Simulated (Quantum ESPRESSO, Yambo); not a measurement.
# Gap slopes of HfS2 (1T monolayer) from G0W0 (biaxial strain), part 2 of 2

Does PBE give the same change of gap under biaxial strain as G0W0? The case is HfS2 (1T monolayer).

Quantum ESPRESSO 7.5 and Yambo 5.3.0; PBE and many-body steps on it, plane waves. Known limits of the many-body steps: not at the basis limit; no spin-orbit coupling; bindings not settled in the k mesh.

So far. Step 7 (G0W0, strain -1 %): The gap on the mesh goes from 1.22 eV to 2.83 eV, a correction of +1.61 eV. Step 8 (Excitons, strain -1 %): The lowest state lies at 2.925 eV, 1.039 eV under the direct gap.

### Step 9. G0W0, strain +1 %

This step: G0W0 on PBE, plane waves, norm-conserving pseudopotentials.

The cell differs from the one that the last finished run ended in (a 3.617 → 3.690 Å, b 3.617 → 3.690 Å).

gw9.in reads:

```
HF_and_locXC
gw0
dyson
ppa
em1d
rim_cut
rim_w
RandQpts= 3000000
RandGvec= 100 RL
CUTGeo= "slab z"
RandGvecW= 9 RL
EXXRLvcs= 50 Ry
VXCRLvcs= 200 Ry
Chimod= "HARTREE"
% BndsRnXp
 1 | 98 |
%
NGsBlkXp= 501 RL
% LongDrXp
 1 | 1 | 0 |
%
% GbndRnge
 1 | 98 |
%
DysSolver= "n"
ExtendOut
PPAPntXp= 27.21138 eV
% QPkrange
 1 | 1 | 11 | 14 |
 4 | 4 | 11 | 14 |
%
```

The run is started by

```
$ OMP_NUM_THREADS=2 mpirun -n 4 yambo -F gw9.in -J gw9 -C gw9 > gw9.log
```

The program printed:

```text
 Yambo, version 5.3.0

 [02] CORE Variables Setup
 =========================

  [... cell, symmetries and grids as in the set-up ...]

  [02.05] Energies & Occupations
  ==============================

  [X] === General ===
  [X] Electronic Temperature                        :  0.000000  0.000000 [eV K]
  [X] Bosonic    Temperature                        :  0.000000  0.000000 [eV K]
  [X] Finite Temperature mode                       : no
  [X] El. density                                   :  0.12718E+24 [cm-3]
[...]
QP @ state[ 1 ] b range                          :  11  14
  QP @ state[ 2 ] K range                          :   4   4
  QP @ state[ 2 ] b range                          :  11  14
  GF energies kind                                 : Perdew, Burke & Ernzerhof(X)+Perdew, Burke & Ernzerhof(C)
  GF WF`s kind                                     : Perdew, Burke & Ernzerhof(X)+Perdew, Burke & Ernzerhof(C)
  Xs energies kind                                 : Perdew, Burke & Ernzerhof(X)+Perdew, Burke & Ernzerhof(C)
  Xs WF`s kind                                     : Perdew, Burke & Ernzerhof(X)+Perdew, Burke & Ernzerhof(C)

 [14] Game Over & Game summary
```

This step gave:

```
G0W0 gap on the points computed              : 3.140 eV
starting gap on the mesh                     : 1.460 eV
k of the valence top                         : 0, 0, 0
k of the conduction bottom                   : 0, -0.5, 0
least direct G0W0 gap on the computed points : 4.047 eV
```

The gap on the mesh goes from 1.46 eV to 3.14 eV, a correction of +1.68 eV.

Again on this cell's own states.

### Step 10. Excitons, strain +1 %

This step: Bethe-Salpeter equation on PBE with a scissors shift, plane waves, norm-conserving pseudopotentials.

bse10.in reads:

```
optics
bss
bse
em1s
dipoles
rim_cut
rim_w
RandQpts= 3000000
RandGvec= 100 RL
CUTGeo= "slab z"
RandGvecW= 9 RL
Chimod= "HARTREE"
BSKmod= "SEX"
BSEmod= "resonant"
BSSmod= "d"
BSENGexx= 30 Ry
BSENGBlk= 4 Ry
% BSEQptR
 1 | 1 |
%
% BSEBands
 10 | 15 |
%
% BEnRange
 0 | 6 | eV
%
% BDmRange
 0.05 | 0.05 | eV
%
BEnSteps= 121
% BLongDir
 1 | 0 | 0 |
%
% BndsRnXs
 1 | 34 |
%
NGsBlkXs= 4 Ry
% LongDrXs
 1 | 1 | 0 |
%
% KfnQP_E
 1.929 | 1.0 | 1.0 |
%
WRbsWF
FFTGvecs= 30 Ry
```

The run is started by

```
$ OMP_NUM_THREADS=2 mpirun -n 4 yambo -F bse10.in -J bse10 -C bse10 > bse10.log
```

The program printed:

```text
 Yambo, version 5.3.0

 [02] CORE Variables Setup
 =========================

  [... cell, symmetries and grids as in the set-up ...]

  [02.05] Energies & Occupations
  ==============================

  [X] === General ===
  [X] Electronic Temperature                        :  0.000000  0.000000 [eV K]
  [X] Bosonic    Temperature                        :  0.000000  0.000000 [eV K]
  [X] Finite Temperature mode                       : no
  [X] El. density                                   :  0.12718E+24 [cm-3]
[...]
< -Wc [G = 5,G`=0] > 0.575791E-4  0.00000 * < -Wc [G = 6,G`=0] > 0.105347E-3  0.00000
     < -Wc [G = 7,G`=0] > 0.105307E-3  0.00000 * < -Wc [G = 8,G`=0] >-0.342742E-4  0.00000
     < -Wc [G = 9,G`=0] >-0.342667E-4  0.00000

    [09.01.05.04] Screened interaction header I/O
    =============================================

    [09.01.05.05] Main kernel loop
    ==============================

    [09.01.05.06] Wave-Function Phases
    ==================================

    [BSE] WF phases found       :  73.80952 [o/o]

   [09.01.06] BSE solver(s) @q1
   ============================

   [09.01.07] Diago Solver @q1
   ===========================

 [12] Game Over & Game summary
```

This step gave:

```yaml
transitions_in_the_window: 324
direct_gap_of_the_transition_levels: 4.047 eV
lowest_state: 2.985 eV
first_strong_exciton_over_a_fiftieth_of_the_strongest_listed: 3.021 eV
binding_of_the_lowest_state_below_the_direct_gap: 1.062 eV
```

The lowest state lies at 2.985 eV, 1.062 eV under the direct gap.

### Step 11. G0W0, strain -2 %

This step: G0W0 on PBE, plane waves, norm-conserving pseudopotentials.

The cell differs from the one that the last finished run ended in (a 3.690 → 3.581 Å, b 3.690 → 3.581 Å).

gw3.in is the same as gw9.in of step 9.

The run is started by

```
$ OMP_NUM_THREADS=2 mpirun -n 4 yambo -F gw3.in -J gw3 -C gw3 > gw3.log
```

The program printed:

```text
 Yambo, version 5.3.0

 [02] CORE Variables Setup
 =========================

  [... cell, symmetries and grids as in the set-up ...]

  [02.05] Energies & Occupations
  ==============================

  [X] === General ===
  [X] Electronic Temperature                        :  0.000000  0.000000 [eV K]
  [X] Bosonic    Temperature                        :  0.000000  0.000000 [eV K]
  [X] Finite Temperature mode                       : no
  [X] El. density                                   :  0.13509E+24 [cm-3]
[...]
QP @ state[ 1 ] b range                          :  11  14
  QP @ state[ 2 ] K range                          :   4   4
  QP @ state[ 2 ] b range                          :  11  14
  GF energies kind                                 : Perdew, Burke & Ernzerhof(X)+Perdew, Burke & Ernzerhof(C)
  GF WF`s kind                                     : Perdew, Burke & Ernzerhof(X)+Perdew, Burke & Ernzerhof(C)
  Xs energies kind                                 : Perdew, Burke & Ernzerhof(X)+Perdew, Burke & Ernzerhof(C)
  Xs WF`s kind                                     : Perdew, Burke & Ernzerhof(X)+Perdew, Burke & Ernzerhof(C)

 [14] Game Over & Game summary
```

This step gave:

```
G0W0 gap on the points computed              : 2.661 eV
starting gap on the mesh                     : 1.089 eV
k of the valence top                         : 0, 0, 0
k of the conduction bottom                   : 0, -0.5, 0
least direct G0W0 gap on the computed points : 3.820 eV
```

The gap on the mesh goes from 1.09 eV to 2.66 eV, a correction of +1.57 eV.

Again on this cell's own states.

### Step 12. Excitons, strain -2 %

This step: Bethe-Salpeter equation on PBE with a scissors shift, plane waves, norm-conserving pseudopotentials.

bse4.in, as its differences from bse10.in of step 10:

```diff
@@ -34,3 +34,3 @@
 % BndsRnXs
- 1 | 34 |
+ 1 | 33 |
 %
@@ -41,3 +41,3 @@
 % KfnQP_E
- 1.929 | 1.0 | 1.0 |
+ 1.843 | 1.0 | 1.0 |
 %
```

The run is started by

```
$ OMP_NUM_THREADS=2 mpirun -n 4 yambo -F bse4.in -J bse4 -C bse4 > bse4.log
```

The program printed:

```text
 Yambo, version 5.3.0

 [02] CORE Variables Setup
 =========================

  [... cell, symmetries and grids as in the set-up ...]

  [02.05] Energies & Occupations
  ==============================

  [X] === General ===
  [X] Electronic Temperature                        :  0.000000  0.000000 [eV K]
  [X] Bosonic    Temperature                        :  0.000000  0.000000 [eV K]
  [X] Finite Temperature mode                       : no
  [X] El. density                                   :  0.13509E+24 [cm-3]
[...]
< -Wc [G = 5,G`=0] > 0.555249E-4  0.00000 * < -Wc [G = 6,G`=0] > 0.120689E-3  0.00000
     < -Wc [G = 7,G`=0] > 0.120732E-3  0.00000 * < -Wc [G = 8,G`=0] >-0.380967E-4  0.00000
     < -Wc [G = 9,G`=0] >-0.381051E-4  0.00000

    [09.01.05.04] Screened interaction header I/O
    =============================================

    [09.01.05.05] Main kernel loop
    ==============================

    [09.01.05.06] Wave-Function Phases
    ==================================

    [BSE] WF phases found       :  73.80952 [o/o]

   [09.01.06] BSE solver(s) @q1
   ============================

   [09.01.07] Diago Solver @q1
   ===========================

 [12] Game Over & Game summary
```

Numbers from this step:

```
transitions in the window                                      : 324
direct gap of the transition levels                            : 3.909 eV
lowest state                                                   : 2.875 eV
first strong exciton (over a fiftieth of the strongest listed) : 2.927 eV
binding of the lowest state below the direct gap               : 1.033 eV
```

The lowest state lies at 2.875 eV, 1.033 eV under the direct gap.

### Step 13. G0W0, strain +2 %

This step: G0W0 on PBE, plane waves, norm-conserving pseudopotentials.

The cell differs from the one that the last finished run ended in (a 3.581 → 3.727 Å, b 3.581 → 3.727 Å).

gw5.in is the same as gw3.in of step 11.

The run is started by

```
$ OMP_NUM_THREADS=2 mpirun -n 4 yambo -F gw5.in -J gw5 -C gw5 > gw5.log
```

The program printed:

```text
 Yambo, version 5.3.0

 [02] CORE Variables Setup
 =========================

  [... cell, symmetries and grids as in the set-up ...]

  [02.05] Energies & Occupations
  ==============================

  [X] === General ===
  [X] Electronic Temperature                        :  0.000000  0.000000 [eV K]
  [X] Bosonic    Temperature                        :  0.000000  0.000000 [eV K]
  [X] Finite Temperature mode                       : no
  [X] El. density                                   :  0.12470E+24 [cm-3]
[...]
QP @ state[ 1 ] b range                          :  11  14
  QP @ state[ 2 ] K range                          :   4   4
  QP @ state[ 2 ] b range                          :  11  14
  GF energies kind                                 : Perdew, Burke & Ernzerhof(X)+Perdew, Burke & Ernzerhof(C)
  GF WF`s kind                                     : Perdew, Burke & Ernzerhof(X)+Perdew, Burke & Ernzerhof(C)
  Xs energies kind                                 : Perdew, Burke & Ernzerhof(X)+Perdew, Burke & Ernzerhof(C)
  Xs WF`s kind                                     : Perdew, Burke & Ernzerhof(X)+Perdew, Burke & Ernzerhof(C)

 [14] Game Over & Game summary
```

This step gave:

```yaml
g0w0_gap_on_the_points_computed: 3.278 eV
starting_gap_on_the_mesh: 1.569 eV
k_of_the_valence_top: 0, 0, 0
k_of_the_conduction_bottom: 0, -0.5, 0
least_direct_g0w0_gap_on_the_computed_points: 4.081 eV
```

The gap on the mesh goes from 1.57 eV to 3.28 eV, a correction of +1.71 eV.

Again on this cell's own states.

### Step 14. Excitons, strain +2 %

This step: Bethe-Salpeter equation on PBE with a scissors shift, plane waves, norm-conserving pseudopotentials.

bse6.in, as its differences from bse4.in of step 12:

```diff
@@ -34,3 +34,3 @@
 % BndsRnXs
- 1 | 33 |
+ 1 | 34 |
 %
@@ -41,3 +41,3 @@
 % KfnQP_E
- 1.843 | 1.0 | 1.0 |
+ 1.951 | 1.0 | 1.0 |
 %
```

The run is started by

```
$ OMP_NUM_THREADS=2 mpirun -n 4 yambo -F bse6.in -J bse6 -C bse6 > bse6.log
```

The program printed:

```text
 Yambo, version 5.3.0

 [02] CORE Variables Setup
 =========================

  [... cell, symmetries and grids as in the set-up ...]

  [02.05] Energies & Occupations
  ==============================

  [X] === General ===
  [X] Electronic Temperature                        :  0.000000  0.000000 [eV K]
  [X] Bosonic    Temperature                        :  0.000000  0.000000 [eV K]
  [X] Finite Temperature mode                       : no
  [X] El. density                                   :  0.12470E+24 [cm-3]
[...]
< -Wc [G = 5,G`=0] > 0.583321E-4  0.00000 * < -Wc [G = 6,G`=0] > 0.100360E-3  0.00000
     < -Wc [G = 7,G`=0] > 0.100397E-3  0.00000 * < -Wc [G = 8,G`=0] >-0.330814E-4  0.00000
     < -Wc [G = 9,G`=0] >-0.330886E-4  0.00000

    [09.01.05.04] Screened interaction header I/O
    =============================================

    [09.01.05.05] Main kernel loop
    ==============================

    [09.01.05.06] Wave-Function Phases
    ==================================

    [BSE] WF phases found       :  74.60317 [o/o]

   [09.01.06] BSE solver(s) @q1
   ============================

   [09.01.07] Diago Solver @q1
   ===========================

 [12] Game Over & Game summary
```

This step gave:

```
transitions in the window                                      : 324
direct gap of the transition levels                            : 4.082 eV
lowest state                                                   : 3.009 eV
first strong exciton (over a fiftieth of the strongest listed) : 3.043 eV
binding of the lowest state below the direct gap               : 1.073 eV
```

The lowest state lies at 3.009 eV, 1.073 eV under the direct gap.

### Step 15. G0W0, strain +4 %

This step: G0W0 on PBE, plane waves, norm-conserving pseudopotentials.

The cell differs from the one that the last finished run ended in (a 3.727 → 3.800 Å, b 3.727 → 3.800 Å).

gw11.in is the same as gw5.in of step 13.

The run is started by

```
$ OMP_NUM_THREADS=2 mpirun -n 4 yambo -F gw11.in -J gw11 -C gw11 > gw11.log
```

The program printed:

```text
 Yambo, version 5.3.0

 [02] CORE Variables Setup
 =========================

  [... cell, symmetries and grids as in the set-up ...]

  [02.05] Energies & Occupations
  ==============================

  [X] === General ===
  [X] Electronic Temperature                        :  0.000000  0.000000 [eV K]
  [X] Bosonic    Temperature                        :  0.000000  0.000000 [eV K]
  [X] Finite Temperature mode                       : no
  [X] El. density                                   :  0.11995E+24 [cm-3]
[...]
QP @ state[ 1 ] b range                          :  11  14
  QP @ state[ 2 ] K range                          :   4   4
  QP @ state[ 2 ] b range                          :  11  14
  GF energies kind                                 : Perdew, Burke & Ernzerhof(X)+Perdew, Burke & Ernzerhof(C)
  GF WF`s kind                                     : Perdew, Burke & Ernzerhof(X)+Perdew, Burke & Ernzerhof(C)
  Xs energies kind                                 : Perdew, Burke & Ernzerhof(X)+Perdew, Burke & Ernzerhof(C)
  Xs WF`s kind                                     : Perdew, Burke & Ernzerhof(X)+Perdew, Burke & Ernzerhof(C)

 [14] Game Over & Game summary
```

This step gave:

| Property | Result |
| --- | --- |
| G0W0 gap on the points computed | 3.514 eV |
| starting gap on the mesh | 1.763 eV |
| k of the valence top | 0, 0, 0 |
| k of the conduction bottom | 0, -0.5, 0 |
| least direct G0W0 gap on the computed points | 4.125 eV |

The gap on the mesh goes from 1.76 eV to 3.51 eV, a correction of +1.75 eV.

Again on this cell's own states.

### Step 16. Excitons, strain +4 %

This step: Bethe-Salpeter equation on PBE with a scissors shift, plane waves, norm-conserving pseudopotentials.

bse12.in, as its differences from bse6.in of step 14:

```diff
@@ -34,3 +34,3 @@
 % BndsRnXs
- 1 | 34 |
+ 1 | 35 |
 %
@@ -41,3 +41,3 @@
 % KfnQP_E
- 1.951 | 1.0 | 1.0 |
+ 1.975 | 1.0 | 1.0 |
 %
```

The run is started by

```
$ OMP_NUM_THREADS=2 mpirun -n 4 yambo -F bse12.in -J bse12 -C bse12 > bse12.log
```

The program printed:

```text
 Yambo, version 5.3.0

 [02] CORE Variables Setup
 =========================

  [... cell, symmetries and grids as in the set-up ...]

  [02.05] Energies & Occupations
  ==============================

  [X] === General ===
  [X] Electronic Temperature                        :  0.000000  0.000000 [eV K]
  [X] Bosonic    Temperature                        :  0.000000  0.000000 [eV K]
  [X] Finite Temperature mode                       : no
  [X] El. density                                   :  0.11995E+24 [cm-3]
[...]
< -Wc [G = 5,G`=0] > 0.593903E-4  0.00000 * < -Wc [G = 6,G`=0] > 0.913199E-4  0.00000
     < -Wc [G = 7,G`=0] > 0.913546E-4  0.00000 * < -Wc [G = 8,G`=0] >-0.307601E-4  0.00000
     < -Wc [G = 9,G`=0] >-0.307666E-4  0.00000

    [09.01.05.04] Screened interaction header I/O
    =============================================

    [09.01.05.05] Main kernel loop
    ==============================

    [09.01.05.06] Wave-Function Phases
    ==================================

    [BSE] WF phases found       :  73.80952 [o/o]

   [09.01.06] BSE solver(s) @q1
   ============================

   [09.01.07] Diago Solver @q1
   ===========================

 [12] Game Over & Game summary
```

This step gave:

- transitions in the window: 324
- direct gap of the transition levels: 4.125 eV
- lowest state: 2.990 eV
- first strong exciton (over a fiftieth of the strongest listed): 2.990 eV
- binding of the lowest state below the direct gap: 1.136 eV

The lowest state lies at 2.990 eV, 1.136 eV under the direct gap.

### Step 17. The series

One mesh (6×6×1), Godby-Needs plasmon pole, 98 bands in every cell; biaxial strain per length. Bindings count from the shifted direct gap of the exciton run.

| strain (%) | PBE gap (eV) | G0W0 gap (eV) | least direct G0W0 gap (eV) | G0W0 edges | lowest exciton (eV) | binding (eV) |
| --- | --- | --- | --- | --- | --- | --- |
| -2 | 1.089 | 2.661 | 3.820 | Γ to (0.000, -0.500, 0.000) | 2.875 | 1.033 |
| -1 | 1.221 | 2.835 | 3.964 | Γ to (0.000, -0.500, 0.000) | 2.925 | 1.039 |
| +0 | 1.346 | 2.996 | 4.009 | Γ to (0.000, -0.500, 0.000) | 2.959 | 1.050 |
| +1 | 1.460 | 3.140 | 4.047 | Γ to (0.000, -0.500, 0.000) | 2.985 | 1.062 |
| +2 | 1.569 | 3.278 | 4.081 | Γ to (0.000, -0.500, 0.000) | 3.009 | 1.073 |
| +4 | 1.763 | 3.514 | 4.125 | Γ to (0.000, -0.500, 0.000) | 2.990 | 1.136 |

### Step 18. Summary of results

| Item | Value |
| --- | --- |
| slope under compression | +128 (PBE) and +167 (G0W0) meV per % |
| slope under tension | +104 (PBE) and +129 (G0W0) meV per % |
| GW settings, unstrained cell | 6×6×1 mesh, 98 bands |
| known limits | not at the basis limit; no spin-orbit coupling |

What this shows: On the side of compression the slopes of gap against strain are +128 (PBE) and +167 (G0W0) meV per %. On the side of tension the slopes of gap against strain are +104 (PBE) and +129 (G0W0) meV per %. The lowest exciton goes from 2.88 eV to 2.99 eV and its binding from 1.03 eV to 1.14 eV, on one mesh that does not settle the binding. Gaps are read on the mesh, so a valley between its points is missed. Bands and cutoff are finite, so the gap is not at the basis limit. The miss can reach some tenths of an eV and take either sign; the mesh is an error of its own. In the G0W0 run levels were corrected at 2 k points alone, so a gap called «on the mesh» is the least over those, and an edge elsewhere would be missed. The many-body steps are scalar-relativistic: spin-orbit coupling is not in them.

[Paths, hosts, dates, memory and timing lines, banners, echoed tables and standing remarks are left out of the program output.]

[Logs are printed without paths, hosts, clocks, repeated set-up lines and the standing remarks that a program may print on its own settings, such as how far it seeks lower states.]

[Runs of the session that timed out or met a known fault of the program may be left out.]

[Hosts, paths, dates, database ids (printed as entryN), source tags and the programs' standing remarks are cut or masked in the printed files.]
